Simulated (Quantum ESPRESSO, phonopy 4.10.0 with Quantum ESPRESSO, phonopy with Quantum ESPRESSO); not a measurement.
# MoS2, 2 layers: zone-centre modes from displaced atoms

Is this structure of MoS2, 2 layers stable at the zone centre?

Program: Quantum ESPRESSO 7.5. Level of theory: DFT PBEsol+D3(BJ), plane waves, GBRV ultrasoft pseudopotentials (first level). Results are calculated unless marked as measured.

This is a report of a sequence of runs, with most program output left out.

**1. The starting structure**

The cell holds 6 atoms: 2 Mo and 4 S. Cell: a = 3.160 Å, b = 3.160 Å, c = 24.290 Å, α = 90.0°, β = 90.0°, γ = 120.0°. Vacuum lies along c.

**2. Relaxing the cell, Quantum ESPRESSO PBEsol+D3(BJ)**

A level has its own equilibrium cell, which is sought here; levels that aren't relaxed below take the first one's cell. Plane waves with GBRV ultrasoft potentials: the basis doesn't move with the atoms and converges with the cutoff.

relax.py reads:

```python
import os
import numpy as np
from ase.io import read, write
from ase.calculators.espresso import Espresso, EspressoProfile
from ase.constraints import FixSymmetry
from ase.optimize import BFGS
from ase.filters import FrechetCellFilter

def calculator(label):
    return Espresso(profile=EspressoProfile(command='mpirun -n 4 pw.x -nk 4', pseudo_dir=os.path.abspath('pseudo')), directory=label,
                    pseudopotentials={'Mo': 'Mo.upf', 'S': 'S.upf'}, kpts=(9, 9, 1),
                    input_data=dict(ecutwfc=54.0, ecutrho=324.0, occupations='smearing', smearing='gaussian', degauss=0.002, conv_thr=1e-10,
                                    mixing_beta=0.7, electron_maxstep=200, tprnfor=True, tstress=True, disk_io='none', vdw_corr='dft-d3', dftd3_version=4))

atoms = read('POSCAR')
atoms.set_constraint(FixSymmetry(atoms, symprec=1e-3))
atoms.calc = calculator('relax')
opt = BFGS(FrechetCellFilter(atoms, mask=[1, 1, 0, 0, 0, 1]), trajectory='relax.traj')
if not opt.run(fmax=0.002, steps=80):
    raise RuntimeError('relaxation not converged')
print('cell', atoms.cell.cellpar().round(4), 'volume per atom', round(atoms.get_volume() / len(atoms), 4))
```

POSCAR reads:

```
Mo S 
 1.0000000000000000
     1.5800000000000001   -2.7366402759588260    0.0000000000000000
     1.5800000000000001    2.7366402759588260    0.0000000000000000
     0.0000000000000000    0.0000000000000000   24.2899999999999991
 Mo  S  
   2   4
Direct
  0.3333333333333332  0.6666666666666665  0.3734046932894195
  0.6666666666666665  0.3333333333333333  0.6265953067105805
  0.6666666666666665  0.3333333333333333  0.4380403458213257
  0.6666666666666665  0.3333333333333333  0.3087690407575134
  0.3333333333333332  0.6666666666666665  0.6912309592424866
  0.3333333333333332  0.6666666666666665  0.5619596541786743
```

Started as:

```bash
> python relax.py
```

Run time: 8.6 min. Hardware: 4 MPI ranks of Arm Neoverse V2, shared host; 34 min of CPU time.

The steps of the relaxation:

```
step  energy less that of the first step (eV)  largest force (eV/Å)  volume (Å³)
   1                                   0.0000                0.4328       210.05
   2                                  -0.0170                0.2991       209.45
   3                                  -0.0435                0.2270       207.16
   4                                  -0.0464                0.2184       206.81
   5                                  -0.0613                0.0426       203.54
   6                                  -0.0614                0.0448       203.55
   7                                  -0.0673                0.1575       203.92
   8                                  -0.0714                0.2100       204.11
   9                                  -0.0753                0.1428       204.21
  10                                  -0.0764                0.0267       204.13
  11                                  -0.0765                0.0031       204.05
  12                                  -0.0765                0.0006       204.04
```

```
cell as run  before  after  change
      a (Å)   3.160  3.114  -1.4 %
      b (Å)   3.160  3.114  -1.4 %
```

The atoms that moved most (Å, along periodic axes as changes of fractional coordinates times the final cell, across vacuum about the mean position):

```
atom     dx     dy      dz  length
  S5  0.000  0.000  -0.132   0.132
  S4  0.000  0.000   0.132   0.132
 Mo2  0.000  0.000  -0.125   0.125
 Mo1  0.000  0.000   0.125   0.125
  S3  0.000  0.000   0.117   0.117
  S6  0.000  0.000  -0.117   0.117
```

The relaxed structure:

```xyz
6
Lattice="1.5572 -2.6972 0.0000 1.5572 2.6972 0.0000 0.0000 0.0000 24.2900" Properties=species:S:1:pos:R:3
Mo    1.5572    0.8991    9.1947
Mo    1.5572   -0.8991   15.0953
S     1.5572   -0.8991   10.7574
S     1.5572   -0.8991    7.6319
S     1.5572    0.8991   16.6581
S     1.5572    0.8991   13.5326
```

Worked out from the results:

| Item | Value |
| --- | --- |
| area per atom | 1.4 Å² |

The cutoff is raised for this step, since the stress converges more slowly than the forces and a low one would shrink the cell.

**3. Forces on displaced atoms, Quantum ESPRESSO PBEsol+D3(BJ) (own cell)**

At the zone centre all cells move alike, so single atoms of the unit cell are moved, by 0.02 Å along the few directions that symmetry leaves unlike.

forces.py reads:

```python
import os
import numpy as np
from ase.io import read, write
from ase.calculators.espresso import Espresso, EspressoProfile
from glob import glob

def calculator(label):
    return Espresso(profile=EspressoProfile(command='mpirun -n 4 pw.x -nk 4', pseudo_dir=os.path.abspath('pseudo')), directory=label,
                    pseudopotentials={'Mo': 'Mo.upf', 'S': 'S.upf'}, kpts=(9, 9, 1),
                    input_data=dict(ecutwfc=40.0, ecutrho=240.0, occupations='smearing', smearing='gaussian', degauss=0.002, conv_thr=1e-10,
                                    mixing_beta=0.7, electron_maxstep=200, tprnfor=True, tstress=False, disk_io='none', vdw_corr='dft-d3', dftd3_version=4))

forces = []
for name in sorted(glob('POSCAR-*')):
    atoms = read(name, format='vasp')
    atoms.calc = calculator(name.replace('POSCAR', 'disp'))
    forces.append(atoms.get_forces())
    print(name, 'energy', round(atoms.get_potential_energy(), 6), 'eV  largest force', round(float(abs(forces[-1]).max()), 5), 'eV/A', flush=True)
np.save('forces.npy', np.array(forces))
```

POSCAR reads:

```
Mo S 
 1.0000000000000000
     1.5572319086697759   -2.6972047849835090    0.0000000000000000
     1.5572319086697752    2.6972047849835086    0.0000000000000000
     0.0000000000000000    0.0000000000000000   24.2899999999999991
 Mo  S  
   2   4
Direct
  0.3333333333333334  0.6666666666666667  0.3785375000000000
  0.6666666666666667  0.3333333333333334  0.6214624999999999
  0.6666666666666667  0.3333333333333334  0.4428730000000000
  0.6666666666666667  0.3333333333333334  0.3141985000000000
  0.3333333333333334  0.6666666666666667  0.6858015000000000
  0.3333333333333334  0.6666666666666667  0.5571270000000000
```

displace.py reads:

```python
import phonopy
from phonopy.interface.calculator import read_crystal_structure, write_supercells_with_displacements

cell, info = read_crystal_structure('POSCAR', interface_mode='vasp')
ph = phonopy.Phonopy(cell, supercell_matrix=[1, 1, 1], primitive_matrix='P')
ph.generate_displacements(distance=0.02, is_diagonal=False)
write_supercells_with_displacements('vasp', ph.supercell, ph.supercells_with_displacements)
ph.save('phonopy_disp.yaml')
print(len(ph.supercells_with_displacements), 'displaced supercells of', len(ph.supercell), 'atoms')
```

Started as:

```bash
> python displace.py
> python forces.py
```

Run time: 7.1 min. Hardware: 4 MPI ranks; 29 min of CPU time.

The largest force components lie between 0.18 and 0.65 eV/Å. The forces are taken at 40 Ry, well under the cutoff of the relaxation, so they carry a larger basis error.

**4. From forces to phonons, Quantum ESPRESSO PBEsol+D3(BJ) (own cell)**

Forces over shifts give the constants, symmetry fills in the rest, and the drift of the forces is removed so that the acoustic modes vanish at Γ.

phonons.py reads:

```python
import numpy as np
import phonopy

ph = phonopy.load('phonopy_disp.yaml', produce_fc=False, is_nac=False)
f = np.load('forces.npy')
ph.forces = f - f.mean(axis=1, keepdims=True)
ph.produce_force_constants()
ph.symmetrize_force_constants()
ph.run_qpoints([[0, 0, 0]])
print('THz', np.round(ph.qpoints.frequencies[0], 3))
ph.set_irreps([0, 0, 0], degeneracy_tolerance=0.05)
ph.show_irreps()
```

Started as:

```bash
> python phonons.py
```

Numbers from this step:

- highest optical zone-centre mode (no LO-TO term): 477.7 cm⁻¹
- lowest optical zone-centre mode: 32.02 cm⁻¹

No LO-TO term; unit eigenvectors of the mass-weighted matrix. Modes at Γ, with each element's share of the kinetic energy:

```
mode  frequency (cm⁻¹)  Mo %  S %
   1               0.0    60   40
   2               0.0    60   40
   3               0.0    60   40
   4              32.0    60   40
   5              32.0    60   40
   6              51.6    61   39
   7             288.8     0  100
   8             288.8     0  100
   9             291.0     0  100
  10             291.0     0  100
  11             390.4    40   60
  12             390.4    40   60
  13             390.6    40   60
  14             390.6    40   60
  15             409.3     0  100
  16             413.9     0  100
  17             476.3    40   60
  18             477.7    39   61
```

Displacements in mode 4 (32.0 cm⁻¹), the largest set to 1:
```
Mo1  0.98 -0.10  0.00
Mo2 -0.98  0.10  0.00
S3   0.96 -0.10  0.00
S4   1.00 -0.11  0.00
S5  -1.00  0.11  0.00
S6  -0.96  0.10  0.00
```

Displacements in mode 18 (477.7 cm⁻¹), the largest set to 1:
```
Mo1  0.00  0.00  0.64
Mo2  0.00  0.00 -0.64
S3   0.00  0.00 -1.00
S4   0.00  0.00 -0.95
S5   0.00  0.00  0.95
S6   0.00  0.00  1.00
```

The lowest optical mode at Γ lies at 32 cm⁻¹. The 3 lowest optical modes, in which whole layers slide or breathe, lie at 32 and 52 cm⁻¹.

**5. Relaxing the cell, Quantum ESPRESSO PBEsol+D2**

The potential files stay those of the level before.

This step: DFT PBEsol+D2, plane waves, GBRV ultrasoft pseudopotentials (Quantum ESPRESSO 7.5).

relax.py: that of step 2 with these lines changed.

```diff
@@ -12,3 +12,3 @@
                     input_data=dict(ecutwfc=54.0, ecutrho=324.0, occupations='smearing', smearing='gaussian', degauss=0.002, conv_thr=1e-10,
-                                    mixing_beta=0.7, electron_maxstep=200, tprnfor=True, tstress=True, disk_io='none', vdw_corr='dft-d3', dftd3_version=4))
+                                    mixing_beta=0.7, electron_maxstep=200, tprnfor=True, tstress=True, disk_io='none', vdw_corr='grimme-d2'))
```

POSCAR is that of step 3.

Started as:

```bash
> python relax.py
```

It took 12 min on 4 MPI ranks.

Step by step:

```
step  energy less that of the first step (eV)  largest force (eV/Å)  volume (Å³)
   1                                   0.0000                0.0661       204.04
   2                                  -0.0025                0.0667       204.33
   3                                  -0.0188                0.0796       207.97
   4                                  -0.0193                0.0698       208.13
   5                                  -0.0197                0.0311       208.25
   6                                  -0.0198                0.0311       208.22
   7                                  -0.0199                0.0335       208.17
   8                                  -0.0200                0.0466       208.12
   9                                  -0.0204                0.0804       208.01
  10                                  -0.0209                0.0961       207.90
  11                                  -0.0216                0.0723       207.84
  12                                  -0.0218                0.0285       207.89
  13                                  -0.0219                0.0031       207.94
  14                                  -0.0219                0.0001       207.95
```

```
cell as run  before  after  change
      a (Å)   3.114  3.144  +1.0 %
      b (Å)   3.114  3.144  +1.0 %
```

The atoms that moved most (Å, along periodic axes as changes of fractional coordinates times the final cell, across vacuum about the mean position):

```
atom     dx     dy      dz  length
  S3  0.000  0.000  -0.057   0.057
  S6  0.000  0.000   0.057   0.057
 Mo1  0.000  0.000  -0.047   0.047
 Mo2  0.000  0.000   0.047   0.047
  S5  0.000  0.000   0.038   0.038
  S4  0.000  0.000  -0.038   0.038
```

Final coordinates:

```xyz
6
Lattice="1.5721 -2.7229 0.0000 1.5721 2.7229 0.0000 0.0000 0.0000 24.2900" Properties=species:S:1:pos:R:3
Mo    1.5721    0.9076    9.1472
Mo    1.5721   -0.9076   15.1428
S     1.5721   -0.9076   10.7000
S     1.5721   -0.9076    7.5941
S     1.5721    0.9076   16.6959
S     1.5721    0.9076   13.5900
```

Numbers from this step:

```
area per atom : 1.427 Å²
```

The cutoff is raised for this step, since the stress converges more slowly than the forces and a low one would shrink the cell.

**6. Forces on displaced atoms, Quantum ESPRESSO PBEsol+D2 (own cell)**

forces.py: that of step 3 with these lines changed.

```diff
@@ -10,3 +10,3 @@
                     input_data=dict(ecutwfc=40.0, ecutrho=240.0, occupations='smearing', smearing='gaussian', degauss=0.002, conv_thr=1e-10,
-                                    mixing_beta=0.7, electron_maxstep=200, tprnfor=True, tstress=False, disk_io='none', vdw_corr='dft-d3', dftd3_version=4))
+                                    mixing_beta=0.7, electron_maxstep=200, tprnfor=True, tstress=False, disk_io='none', vdw_corr='grimme-d2'))
```

POSCAR reads:

```
Mo S 
 1.0000000000000000
     1.5720755963802082   -2.7229148062696633    0.0000000000000000
     1.5720755963802082    2.7229148062696633    0.0000000000000000
     0.0000000000000000    0.0000000000000000   24.2899999999999991
 Mo  S  
   2   4
Direct
  0.3333333333333333  0.6666666666666666  0.3765834000000000
  0.6666666666666666  0.3333333333333334  0.6234166000000000
  0.6666666666666666  0.3333333333333334  0.4405095999999999
  0.6666666666666666  0.3333333333333334  0.3126435000000000
  0.3333333333333333  0.6666666666666666  0.6873565000000000
  0.3333333333333333  0.6666666666666666  0.5594904000000001
```

displace.py is that of step 3.

Started as:

```bash
> python displace.py
> python forces.py
```

It took 7.3 min on 4 MPI ranks; 29 min of CPU time.

The largest force components lie between 0.18 and 0.63 eV/Å. The forces are taken at 40 Ry, well under the cutoff of the relaxation, so they carry a larger basis error.

**7. From forces to phonons, Quantum ESPRESSO PBEsol+D2 (own cell)**

phonons.py is that of step 4.

Started as:

```bash
> python phonons.py
```

Worked out from the results:

| Property | Result |
| --- | --- |
| highest optical zone-centre mode (no LO-TO term) | 474.3 cm⁻¹ |
| lowest optical zone-centre mode | 27.15 cm⁻¹ |

No LO-TO term; unit eigenvectors of the mass-weighted matrix. The modes at Γ (shares of kinetic energy by element, %):

```
mode  frequency (cm⁻¹)  Mo %  S %
   1               0.0    60   40
   2               0.0    60   40
   3               0.0    60   40
   4              27.1    60   40
   5              27.1    60   40
   6              48.9    61   39
   7             284.4     0  100
   8             284.4     0  100
   9             286.4     0  100
  10             286.4     0  100
  11             384.9    40   60
  12             384.9    40   60
  13             385.1    40   60
  14             385.1    40   60
  15             405.9     0  100
  16             411.2     0  100
  17             471.5    40   60
  18             474.3    39   61
```

The highest optical mode goes from 478 cm⁻¹ in the first level to 474 cm⁻¹, in a cell 1.9 % larger, which alone would push it that way. The 3 lowest optical modes, in which whole layers slide or breathe, lie at 27 and 49 cm⁻¹.

**8. The two compared: Quantum ESPRESSO PBEsol+D3(BJ) GBRV ultrasoft 40 (own cell) and Quantum ESPRESSO PBEsol+D2 GBRV ultrasoft 40 (own cell)**

Modes are matched by rank at each shared wavevector, so modes of unlike symmetry can be paired where their order differs.

Worked out from the results:

| Item | Value |
| --- | --- |
| root-mean-square difference | 4.55 cm⁻¹ |
| largest difference | 5.5 cm⁻¹ |

The 12 of 15 modes that differ most. Frequencies side by side:

```
q (reciprocal lattice)  mode  Quantum ESPRESSO PBEsol+D3(BJ) GBRV ultrasoft 40 (own cell) (cm⁻¹)  Quantum ESPRESSO PBEsol+D2 GBRV ultrasoft 40 (own cell) (cm⁻¹)
                 0 0 0     4                                                               32.02                                                           27.15
                 0 0 0     5                                                               32.02                                                           27.15
                 0 0 0     7                                                               288.8                                                           284.4
                 0 0 0     8                                                               288.8                                                           284.4
                 0 0 0     9                                                                 291                                                           286.4
                 0 0 0    10                                                                 291                                                           286.4
                 0 0 0    11                                                               390.4                                                           384.9
                 0 0 0    12                                                               390.4                                                           384.9
                 0 0 0    13                                                               390.6                                                           385.1
                 0 0 0    14                                                               390.6                                                           385.1
                 0 0 0    17                                                               476.3                                                           471.5
                 0 0 0    18                                                               477.7                                                           474.3
```

The largest difference on the solved modes is 5.5 cm⁻¹, 1.2 % of the first level's highest frequency, between 390 and 385 cm⁻¹ as paired by rank.

**9. The ladder**

Results and cost are set side by side.

Optical modes at the zone centre, no LO-TO term; the CPU times of displaced-cell rows hold their relaxation where they had one. Levels:

```
                                                      level  volume (Å³/atom)  highest (cm⁻¹)  median (cm⁻¹)  lowest optical (cm⁻¹)  imaginary modes  CPU time (s)
Quantum ESPRESSO PBEsol+D3(BJ) GBRV ultrasoft 40 (own cell)             34.01           477.7          390.4                     32                0          3775
    Quantum ESPRESSO PBEsol+D2 GBRV ultrasoft 40 (own cell)             34.66           474.3          384.9                   27.1                0          4603
```

The highest mode spans 474.3 to 477.7 cm⁻¹ over the rows.

**10. Outcome**

| Quantity | Value |
| --- | --- |
| space group after relaxation | P-3m1 |
| highest and lowest optical mode, Quantum ESPRESSO PBEsol+D3(BJ) GBRV ultrasoft 40 (own cell) | 478 and 32 cm⁻¹ |
| highest and lowest optical mode, Quantum ESPRESSO PBEsol+D2 GBRV ultrasoft 40 (own cell) | 474 and 27 cm⁻¹ |
| highest optical zone-centre mode (no LO-TO term) (first level) | 477.7 cm⁻¹ |

In words: With Quantum ESPRESSO PBEsol+D3(BJ) the optical modes of MoS2 at the zone centre run from 32 to 478 cm⁻¹, so it is stable at Γ. Each in its own relaxed cell, Quantum ESPRESSO PBEsol+D2 GBRV ultrasoft 40 misses Quantum ESPRESSO PBEsol+D3(BJ) GBRV ultrasoft 40 by 0.95 % of its highest frequency (root mean square). The rigid-layer modes lie at 32 and 52 cm⁻¹ with PBEsol+D3(BJ); 27 and 49 cm⁻¹ with PBEsol+D2. For D2 with PBEsol, pw.x's default scale, that of PBE, was used. Where modes are paired by rank, a crossing of modes can hide larger changes than these shares show. No row of the table has an imaginary mode at the zone centre; other wavevectors were not solved. These are harmonic frequencies at zero temperature: anharmonic shifts and linewidths and thermal expansion are left out. The sheet is repeated along c with vacuum between and no cut of the Coulomb interaction. The slab follows the bulk's usual stacking. Volumes include the vacuum, so their changes are changes of area.

[Host names and launcher messages were left out of these logs when they were recorded.]

[Logs are printed without paths, hosts, clocks, repeated set-up lines and the standing remarks that a program may print on its own settings, such as how far it seeks lower states.]

[Hosts, paths, dates, database ids (printed as entryN), source tags and the programs' standing remarks are cut or masked in the printed files.]
